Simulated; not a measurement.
# C(110) slab, H on the bottom face, stepped (201 atoms): cost and accuracy of settings, part 3 of 3

Aim: see how far forces, energy and gap of C(110) slab, H on the bottom face, stepped (201 atoms) move when the settings change, and what each change costs. A setting counts as converged where the r.m.s. difference of forces stays under 1 % of the r.m.s. force.

Kohn-Sham DFT, PBE+D4, PAW (set soft_2), plane waves.

The cell: 177 C and 24 H. Beside vacuum, support functions can miss their usual error bounds without a warning. The main run has no spin polarisation. Sampling is at Γ alone, for a cell whose shortest periodic width is 10 Å.

So far. Step 8 (Functional r2SCAN+D4 (500 eV)): Forces differ from the reference by 90 meV/Å r.m.s., 7.0 % of their size; the gap by +0.083 eV. It took 2.6 min and 18 cycles; the reference's time can't be set against it, since the two runs asked for unlike analyses. Step 9 (Functional RPBE+D4): Forces differ from the reference by 35 meV/Å r.m.s., 2.7 % of their size; the gap by +0.013 eV.

## 10. Accuracy high

The program's preset is set to high. The cutoff stays at 420 eV, so this doesn't test the plane-wave basis.

This step: Kohn-Sham DFT, PBE+D4, PAW (set soft_2), plane waves.

input.yaml reads:

```yaml
crystal:
  lattice:
    - [10.089, 0.0, 0.0]
    - [0.0, 10.701, 0.0]
    - [0.0, 0.0, 19.71786]
  atoms:
    [... the 201 atom lines of step 2 ...]
kpoints:
  mp_grid: { grid: [1, 1, 1] }
hamiltonian:
  xc: pbe
  dispersion: d4
scf:
  occupations: { method: fermi_dirac, width: 0.025 }
output:
  forces: true
  populations: intrinsic
  dos:
    method: { smearing: { sigma: 0.1 } }
    de: 0.1
    projected:
      site_lists:
        C: [C]
        H: [H]
        hydrogen: [177, 178, 179, 180, 181, 182, 183, 184, 185, 186, 187, 188, 189, 190, 191, 192, 193, 194, 195, 196, 197, 198, 199, 200]
  eigenvalues: true
accuracy: high
```

The run is started by

```
dft run input.yaml --threads 4 --pin off --max-ram 8192MiB --backend cpu --events-out ev --progress --plain --runs-dir out
```

Numbers of over 12 decimals in the logs are rounded to 6 here.

The program printed:

```text
[...]
Crystal: 201 atoms, lattice volume = 2128.787 Å³
Basis set: ecut = 420 eV, 41567 PW (Γ), exchange–correlation on 160×162×300 points (8 copies of the dense FFT grid, shifted against one another)
Bands: 567, of which v1, the nominal top of the filled ones, is band 366 counted from 1 (365 counted from 0)
Symmetry: 1 space group operations
[...]
k-points: 1
[...]
SCF iter   1: F=—  HF=-44758.017920 eV  |F-HF|=—  |Δ(HF+E_count)|=         —  Δρ=1.41e-2  dr2=3.84e1  ethr=1.77e-3  ⟨swp⟩=7.0  Hψ=2924  notcnv=0  defer=162
[...]
SCF iter  17: F=—  HF=-44755.349656 eV  |F-HF|=—  |Δ(HF+E_count)|=   6.72e-8  Δρ=3.40e-6  dr2=2.33e-7  ethr=3.47e-10  ⟨swp⟩=2.0  Hψ=392  notcnv=0  defer=187
SCF iter  18: F=-44755.349656 eV  HF=-44755.349656 eV  |F-HF|=1.04e-8  |Δ(HF+E_count)|=   7.74e-8  Δρ=1.91e-6  dr2=7.98e-8  ethr=1.37e-11  ⟨swp⟩=30.0  Hψ=5101  notcnv=0
SCF 1 converged in 18 iterations: F = -44755.349656 eV  dr2 = 7.98e-8
[...]
SCF converged after 18 iterations
Free energy (F): -44755.349656 eV
[...]
Internal energy: -44755.348418 eV  (E = F + TS)
E sigma→0 (E₀):  -44755.349037 eV
Entropy (-TS):   -0.001238 eV (-0.006 meV/atom)
Fermi energy:    4.235484 eV
[...]
Σ components = -44755.349656   (vs F -44755.349656, Δ=0.00e0)
--- Forces (eV/Å), atoms counted from 1 ---
  atom   1  C      1.17265927    -3.59034779     0.91428741
  atom   2  C     -0.55666612     3.11194343     1.30040137
  atom   3  C      2.08507618    -0.74331272    -0.48480771
  atom   4  C     -0.01921666    -0.48760439    -0.78504174
[...]
atom 201  H      0.14334065    -0.47671336    -1.31808214
  max |Σ_I F_I| component: 2.95e-4 eV/Å
--- Band table (eV) ---
[...]
--- intrinsic populations: 201 sites ---
  site symbol       q [e]
     0      C      4.1600
     1      C      4.1556
     2      C      3.9950
[...]
200      H      0.8378
  spilling = -0.000000 (of n_electrons = 732.000000)
```

Wall time 78 s (4 threads of AMD EPYC 7R43, shared host); peak memory 3.3 GiB; 5 min of CPU time.

Forces differ from the reference by 0.001 meV/Å r.m.s., 1.0e-4 % of their size. The change had no effect here: energy, forces and cycles are those of the reference.

## 11. With accuracy = "medium" and scf.algorithm = "density_mixing"

Changed here: accuracy = "medium" and scf.algorithm = "density_mixing".

input.yaml, the sections that differ from step 10:

```yaml
scf:
  occupations: { method: fermi_dirac, width: 0.025 }
  algorithm: density_mixing
output:
  forces: true
  populations: true
  dos:
    method: { smearing: { sigma: 0.15 } }
    de: 0.1
    projected:
      site_lists:
        C: [C]
        H: [H]
        hydrogen: [177, 178, 179, 180, 181, 182, 183, 184, 185, 186, 187, 188, 189, 190, 191, 192, 193, 194, 195, 196, 197, 198, 199, 200]
  eigenvalues: true
accuracy: medium
# crystal, kpoints, hamiltonian: as in step 10
```

The program printed:

```text
[...]
Crystal: 201 atoms, lattice volume = 2128.787 Å³
Basis set: ecut = 420 eV, 41567 PW (Γ), exchange–correlation on 144×144×270 points (8 copies of the dense FFT grid, shifted against one another)
Bands: 567, of which v1, the nominal top of the filled ones, is band 366 counted from 1 (365 counted from 0)
Symmetry: 1 space group operations
[...]
k-points: 1
[...]
SCF iter   1: F=—  HF=-44758.016200 eV  |F-HF|=—  |Δ(HF+E_count)|=         —  Δρ=1.41e-2  dr2=3.84e1  ethr=1.77e-3  ⟨swp⟩=7.0  Hψ=2924  notcnv=0  defer=162
[...]
SCF iter  17: F=—  HF=-44755.349656 eV  |F-HF|=—  |Δ(HF+E_count)|=   6.65e-8  Δρ=3.40e-6  dr2=2.36e-7  ethr=3.55e-10  ⟨swp⟩=2.0  Hψ=392  notcnv=0  defer=187
SCF iter  18: F=-44755.349656 eV  HF=-44755.349656 eV  |F-HF|=1.13e-8  |Δ(HF+E_count)|=   8.04e-8  Δρ=1.90e-6  dr2=8.06e-8  ethr=1.37e-11  ⟨swp⟩=30.0  Hψ=5101  notcnv=0
SCF 1 converged in 18 iterations: F = -44755.349656 eV  dr2 = 8.06e-8
[...]
SCF converged after 18 iterations
Free energy (F): -44755.349656 eV
[...]
Internal energy: -44755.348418 eV  (E = F + TS)
E sigma→0 (E₀):  -44755.349037 eV
Entropy (-TS):   -0.001238 eV (-0.006 meV/atom)
Fermi energy:    4.235483 eV
[...]
Σ components = -44755.349656   (vs F -44755.349656, Δ=0.00e0)
--- Forces (eV/Å), atoms counted from 1 ---
  atom   1  C      1.17265928    -3.59034844     0.91428700
  atom   2  C     -0.55666630     3.11194394     1.30040090
  atom   3  C      2.08507622    -0.74331325    -0.48480790
  atom   4  C     -0.01921664    -0.48760413    -0.78504180
[...]
atom 201  H      0.14334064    -0.47671342    -1.31808236
  max |Σ_I F_I| component: 2.66e-4 eV/Å
--- Band table (eV) ---
[...]
--- Löwdin populations: 201 sites ---
  site symbol       q [e]
     0      C      4.1328
     1      C      4.1287
     2      C      3.9798
[...]
200      H      0.8275
  spilling = 0.005077 (of n_electrons = 732.000000)
```

The job ended after 70 s (4 threads; peak memory 3.2 GiB; 4.5 min of CPU time).

Forces differ from the reference by 0.001 meV/Å r.m.s., 1.0e-4 % of their size. The change had no effect here: energy, forces and cycles are those of the reference.

## 12. Cost against change

Each row is set against the plane-wave reference (Kohn-Sham DFT, PBE+D4, PAW (set soft_2), plane waves; r.m.s. force component 1.30 eV/Å). Energies are set beside the reference only for runs with its functional, potentials and electron count. Times are for 4 threads of AMD EPYC 7R43, shared host. The reference's time includes grids, which some other runs skip.

```tsv
run	Δ force, r.m.s. (meV/Å)	share of r.m.s. force (%)	Δ energy (meV/atom)	Δ gap (eV)	cycles	time	host memory (GiB)
reference	-	-	-	-	18	1.8 min	3.2
isolated slab (cell lengthened by the program)	16.8	1.30	2.99	-0.0199	13	3.6 min	6.1
cutoff 600 eV	2.21	0.171	-3.42	2.0e-4	18	2.1 min	4.9
cutoff 300 eV	53.7	4.15	98.3	-6.0e-4	19	68 s	2.1
support functions medium	2.58	0.199	-3.86	1.0e-4	18	4.2 min	4.4
functional r2SCAN+D4 (500 eV)	90.5	6.98	-	0.0831	18	2.1 min	6.1
functional r2SCAN+D4 (500 eV)	90.5	6.98	-	0.0831	18	2.6 min	6.1
functional RPBE+D4	34.9	2.69	-	0.0125	18	76 s	3.1
accuracy high	0.001	1.0e-4	0	0	18	78 s	3.3
accuracy = "medium" and scf.algorithm = "density_mixing"	0.001	1.0e-4	0	0	18	70 s	3.2
```

## 13. The reference in detail

The comparisons rest on this run, so its electronic structure is set out here.

Neighbours are counted within 1.85 Å (C-C), 1.34 Å (C-H).

Length of the force by element and coordination:

```tsv
element	coordination	atoms	mean length of the force (eV/Å)	spread	least	most
C	all	177	2.04	1.21	0.411	6.28
C	2	6	4.17	0.309	3.66	4.57
C	3	18	4.27	1.36	1.77	6.28
C	4	153	1.70	0.778	0.411	3.89
H	all	24	0.68	0.389	0.244	1.76
```

Intrinsic-atomic-orbital charges by element and coordination:

```tsv
element	coordination	atoms	mean charge (e)	spread	least	most
C	all	177	-0.0202	0.0539	-0.16	0.0451
C	2	6	-0.0923	0.0084	-0.104	-0.0808
C	3	18	-0.0198	0.0205	-0.054	0.0128
C	4	153	-0.0174	0.0557	-0.16	0.0451
H	all	24	0.149	0.0079	0.137	0.167
```

By region:

```tsv
region	atoms	mean length of the force (eV/Å)	net charge (e)
slab	177	2.04	-3.57
hydrogen	24	0.68	3.57
```

Density of states as counts of states in windows of 1 eV (from the Fermi level), total and the larger projections:

```tsv
from (eV)	to (eV)	total	C p	C s
-14	-13	13.5	6.3	6.8
-13	-12	45.5	27.7	16.4
-12	-11	32.4	20.9	10.5
-11	-10	35.0	22.8	10.8
-10	-9	30.2	22.9	6.1
-9	-8	50.5	41.9	6.1
-8	-7	50.7	42.3	6.7
-7	-6	73.9	64.3	6.2
-6	-5	57.4	52.3	2.7
-5	-4	75.5	70.0	3.0
-4	-3	39.5	37.1	1.1
-3	-2	37.2	35.3	1.0
-2	-1	15.9	14.5	1.1
-1	0	21.8	19.5	2.1
0	1	14.0	12.0	1.8
1	2	8.1	6.9	1.1
2	3	9.9	7.4	0.9
3	4	8.0	1.5	1.2
4	5	31.9	12.6	8.6
```

The curve was stored every 0.10 eV, coarse against its broadening of 0.08 eV, so these counts are rough.

Between -22 and -14 eV lie 153 more states.

The levels nearest the highest filled one (over half full), pooled over k-points and spins:

```tsv
level less the highest filled one (eV)	occupation
-0.386	2
-0.270	2
-0.206	2
-0.077	2
-0.0043	2.00
0	2.00
0.343	0.003
0.392	0
0.564	0
0.648	0
0.767	0
0.895	0
```

Planar average of the electrostatic potential energy along the normal, with the Fermi level as zero, after a running mean with a triangular window 4 Å wide at its base:

```tsv
height (Å)	potential energy (eV)
0.0	4.58
0.6	4.33
1.2	4.07
1.6	3.88
2.2	3.62
2.8	3.29
3.4	2.61
3.9	1.11
4.5	-1.60
5.0	-4.00
5.6	-7.48
6.1	-9.88
6.7	-11.13
7.3	-11.68
7.9	-11.47
8.3	-11.82
8.9	-11.54
9.5	-11.82
10.1	-11.63
10.7	-11.74
11.2	-11.67
11.7	-11.44
12.3	-11.51
12.9	-10.24
13.4	-8.72
14.0	-5.55
14.6	-2.14
15.0	0.34
15.6	3.21
16.2	4.73
16.8	5.46
17.4	5.53
18.0	5.33
18.4	5.15
19.0	4.90
19.6	4.64
```

Valence density in the cb plane at fractional x = 0.122, with atoms of C and H within 0.2 Å of it. It is the smooth field of the valence electrons, not physical close to the nuclei.

Ten even steps from '0' (0.0 e/Å³) to '9' (1.8 e/Å³), each cell a mean:
```
0000000000000001001367420125752101476311135641
0000000000000134223699743358985324799633368962
0000000000000168777788887788887777888877777741
0000000000000025898533589974347998433699853210
0000000000000012586211247731113785211368521000
0000000000000001232100123310001332100123210000
0000000000000000111000011100001111000011100000
0000000000000000000133210012321001232100012210
0000000000000000001377410125752101476311135631
0000000000000133223699732258984223799632368962
0000000000000168766777776667777767788877788741
0000000000000026998533589963347997433599853210
0000000000000013686311269731114885211368521000
0000000000000001343100124310002342100123210000
0000000000000000011011111111111111111111100000
0000000000000000000123210012321001232100012210
0000000000000000001267410126752002586310125531
0000000000000134323599843369984224899633368972
0000000000000158777778887788776667777777777752
0000000000000026998533589974347997433589853310
0000000000000012686211258731114785211368521000
0000000000000001232100123310001332100123210000
0000000000000000111000011110101111011111100000
0000000000000000000122100011211000122100012210
```
Columns run along c (16.0 Å, from fractional 0.00 to 0.81 of the cell), rows up along b (10.7 Å). Atoms in or near the plane, at fractional coordinates: C at (0.30, 0.17), C at (0.36, 0.25), C at (0.43, 0.17), C at (0.49, 0.25), C at (0.55, 0.17), C at (0.62, 0.25), C at (0.68, 0.17), C at (0.75, 0.25), C at (0.30, 0.50), C at (0.36, 0.59), C at (0.42, 0.50), C at (0.49, 0.59), C at (0.55, 0.50), C at (0.62, 0.58) and more.

Electrostatic potential energy in the cb plane at fractional x = 0.122, with atoms of C and H within 0.2 Å of it. With pseudopotentials it is smooth inside the atoms' cores, unlike the true potential.

Ten even steps from '0' (-63 eV) to '9' (9 eV), each cell a mean:
```
9999999999999999999854799986468998745899974479
9999999999999867988610488872027888400688850059
9999999999999856636732564574247546623753673379
9999999999999987202788840068786004888710388899
9999999999999998535899863479997436899853689999
9999999999999999888999988899999888999988899999
9999999999999999999999999999999999999999999999
9999999999999999999988899998889999988999999999
9999999999999999999744799985368998745899974589
9999999999999977999600489972027998400688850069
9999999999999855646743675675357557624753663379
9999999999999987202788830178885005888720278899
9999999999999998424899852379997336899853589999
9999999999999999888999987899998888999988899999
9999999999999999999999999999999999999999999999
9999999999999999999988999998889999888999999999
9999999999999999999854789985468998645899985589
9999999999999967888610388861038888301688860049
9999999999999955636742564474367547634753673269
9999999999999987202788840068886004888710388899
9999999999999998535899863479997336999853689999
9999999999999999988999998899999888999988999999
9999999999999999999999999999999999999999999999
9999999999999999999999999999999999999999999999
```
Columns run along c (16.0 Å, from fractional 0.00 to 0.81 of the cell; values clipped at the 3rd and 97th percentile), rows up along b (10.7 Å). Atoms in or near the plane, at fractional coordinates: C at (0.30, 0.17), C at (0.36, 0.25), C at (0.43, 0.17), C at (0.49, 0.25), C at (0.55, 0.17), C at (0.62, 0.25), C at (0.68, 0.17), C at (0.75, 0.25), C at (0.30, 0.50), C at (0.36, 0.59), C at (0.42, 0.50), C at (0.49, 0.59), C at (0.55, 0.50), C at (0.62, 0.58) and more.

Mean intrinsic-atomic-orbital charges: C -0.02, H +0.15 e. Charges this small depend on the projection, at times even in sign. By these charges the region 'hydrogen' has given 3.6 e to 'slab'; where the regions aren't neutral units, this includes their ionic charge. Within 0.4 eV of the Fermi level the largest share is C p (87 % of the projected weight). The potential slopes across the vacuum by 0.43 eV/Å: the slab bears a dipole, and with periodic images along the normal there is no flat vacuum level to read.

## 14. Local order

These statistics describe the geometry on which the runs were made.

Normalised to the volume that the atoms fill. Pair distribution functions g(r), in bins of 0.1 Å:

```tsv
r (Å)	total	C-C	C-H	H-H
0.95	0.00	0.00	0.00	0.00
1.05	0.48	0.00	2.29	0.00
1.15	0.52	0.00	2.45	0.00
1.25	0.00	0.00	0.00	0.00
1.35	0.00	0.00	0.00	0.00
1.45	0.39	0.51	0.00	0.00
1.55	6.32	8.16	0.00	0.00
1.65	0.17	0.22	0.00	0.00
1.75	0.00	0.00	0.00	0.00
1.85	0.14	0.00	0.00	10.00
1.95	0.19	0.00	0.00	13.30
2.05	0.00	0.00	0.00	0.00
2.15	0.66	0.00	3.11	0.00
2.25	0.11	0.00	0.53	0.00
2.35	0.00	0.00	0.00	0.00
2.45	1.71	2.00	0.00	11.00
2.55	6.18	7.28	1.46	15.90
2.65	0.07	0.00	0.31	0.00
2.75	0.60	0.00	2.87	0.00
2.85	0.12	0.12	0.12	0.00
2.95	4.72	6.09	0.00	0.00
3.05	0.40	0.38	0.51	0.00
3.15	0.02	0.00	0.10	0.00
3.25	0.05	0.00	0.22	0.00
3.35	0.16	0.00	0.77	0.00
3.45	0.29	0.03	1.25	0.00
3.55	1.62	1.92	0.21	6.10
3.65	0.21	0.26	0.00	0.54
3.75	0.00	0.00	0.00	0.00
3.85	1.94	2.47	0.11	0.00
3.95	1.19	1.12	1.53	0.00
4.05	0.11	0.00	0.19	5.17
4.15	0.22	0.00	1.05	0.00
4.25	0.22	0.04	0.87	0.39
4.35	4.07	4.81	0.82	11.50
4.45	0.72	0.69	0.78	1.44
4.55	0.34	0.31	0.47	0.00
4.65	2.35	2.88	0.56	0.00
4.75	0.07	0.03	0.23	0.00
4.85	0.00	0.00	0.01	0.00
4.95	0.32	0.10	1.14	0.14
5.05	1.58	1.80	0.61	3.46
5.15	0.25	0.05	0.81	2.91
5.25	2.30	2.85	0.43	0.00
```

Bonds by pair of elements; cutoffs follow the first minimum of g(r), held within bounds set by covalent radii, and pairs that aren't listed don't count as bonded:

```tsv
pair A-B	cutoff (Å)	bonds	mean length (Å)	spread (Å)	shortest (Å)	B about A	A about B
C-C	1.85	327	1.54	0.028	1.47	3.69	3.69
C-H	1.34	24	1.09	0.023	1.04	0.136	1
```

How many atoms have how many bonded neighbours:

```tsv
element	mean	1	2	3	4
C	3.83	0	6	18	153
H	1	24	0	0	0
```

Bond angles, per cent of each kind in bins of 5°:

```tsv
angle (°)	C-C-C	C-C-H
100–105	0.3	0.0
105–110	62.9	62.5
110–115	36.6	37.5
115–120	0.1	0.0
```

Bond angles (no mean is given where the spread exceeds 20°):

```tsv
angle	count	mean (°)	spread (°)
C-C-C	906	109	1.6
C-C-H	72	109	1.9
```

Bond length by coordination (bonds to H left out):

```tsv
element	coordination	atoms	mean bond length (Å)
C	2	6	1.54
C	3	18	1.55
C	4	153	1.54
```

First main peaks of g(r), for some of the pairs, lie near 1.54 Å (C-C) and 1.10 Å (C-H). By these cutoffs 86 % of C atoms have 4 and all H atoms have 1 bonded neighbour. The C-C-C angle averages 109° with a spread of 1.6°.

Local excerpt of 13 atoms (numbers count through the whole input) about C117, which has 3 bonded neighbours where the commonest count for C is 4; x, y, z are measured from there.

```tsv
atom	x	y	z	distance (Å)	bonds	intrinsic-atomic-orbital charge (e)	Fx	Fy	Fz (eV/Å)
C117	0.00	0.00	0.00	0.00	3	-0.02	1.44	0.71	-0.76
C116	-1.20	0.87	0.03	1.48	4	0.01	-0.56	-0.67	1.29
C114	0.03	-0.91	-1.27	1.57	4	0.01	-0.12	-0.44	2.19
C147	1.32	0.87	0.05	1.58	3	-0.02	-0.86	-4.32	-1.63
C115	-1.23	1.79	-1.20	2.48	4	0.02	0.10	-1.01	-2.12
C113	0.01	-0.02	-2.48	2.48	4	0.00	0.73	0.61	-1.50
C146	1.27	1.77	-1.22	2.50	4	0.02	1.06	0.98	0.95
C118	-1.24	1.76	1.27	2.50	2	-0.08	-2.45	3.11	-0.62
C59	-1.21	-1.79	1.27	2.51	2	-0.10	-2.82	3.30	-1.10
C56	-1.25	-1.80	-1.24	2.52	4	0.02	0.22	-0.35	-0.65
C73	-2.52	-0.03	0.02	2.52	4	0.05	0.41	1.86	1.10
C101	1.30	-1.82	-1.25	2.56	4	0.02	-0.41	2.43	1.22
C148	2.57	-0.01	0.00	2.57	3	-0.03	-0.52	4.45	-1.08
```

The column of bonds counts only the pairs C-C within 1.85 Å, C-H within 1.34 Å; other neighbours, such as metal atoms beside each other in a compound, aren't counted, and periodic images can show an atom twice.

## 15. Outcome

| Property | Result |
| --- | --- |
| free energy per atom | -222.6634 eV/atom |
| r.m.s. force component | 1.296 eV/Å |
| gap (highest filled to lowest empty level) | 0.3431 eV |
| wall time of the 10 DFT runs | 21 min |

Tightening the reference moves its forces by 0.17 % with a cutoff of 600 eV, 1.3 % with cutting off the images along the normal and 1.0e-4 % with the preset high at the same cutoff, so it isn't converged in the treatment of images. No finished run tests a denser k-mesh on its own, so convergence there is open. Of the other numerical variants, support functions medium (0.20 %) stays within 1 % of the reference; cutoff 300 eV (4.1 %) lies over 1 %. Accuracy high and accuracy = "medium" and scf.algorithm = "density_mixing" had no effect here: forces stay within 0.002 meV/Å and the energy within 0.002 meV/atom. Among the changes of functional, dispersion, potentials or spin set against this reference, functional r2SCAN+D4 (500 eV) moves the forces most, by 90 meV/Å r.m.s. (7.0 %). At 201 atoms the run with support functions medium takes roughly 2.4 times the time of plane waves (whose run also made extra analyses, so the like-for-like ratio is larger), in 18 SCF cycles against 18. Differences between support functions and plane waves include what basis error the plane-wave run still has.

In the run with isolated slab (cell lengthened by the program): the potential stands 6.65 eV above the highest filled level over the upper face and 2.26 eV under the lower one, a reading of the ionisation potential at this level on the run's k-points; the difference is the slab's dipole. In the reference run: between filled and empty levels lie 0.343 eV at Γ alone; the mesh holds the band edges only if they fold onto it, so the gap at this level can be narrower or closed, and states at the surface or the caps may set it. By these cutoffs 86 % of C atoms have 4 and all H atoms have 1 bonded neighbour.

**Limits.** The geometry was built by rule, was displaced at random and isn't relaxed at this level: its force components are 1.3 eV/Å r.m.s. The slab bears a dipole and has periodic images along its normal, so a spurious field crosses the vacuum.

[Logs are printed without paths, hosts, clocks, repeated set-up lines and the standing remarks that a program may print on its own settings, such as how far it seeks lower states.]

[Hosts, paths, dates, database ids (printed as entryN), source tags and the programs' standing remarks are cut or masked in the printed files.]
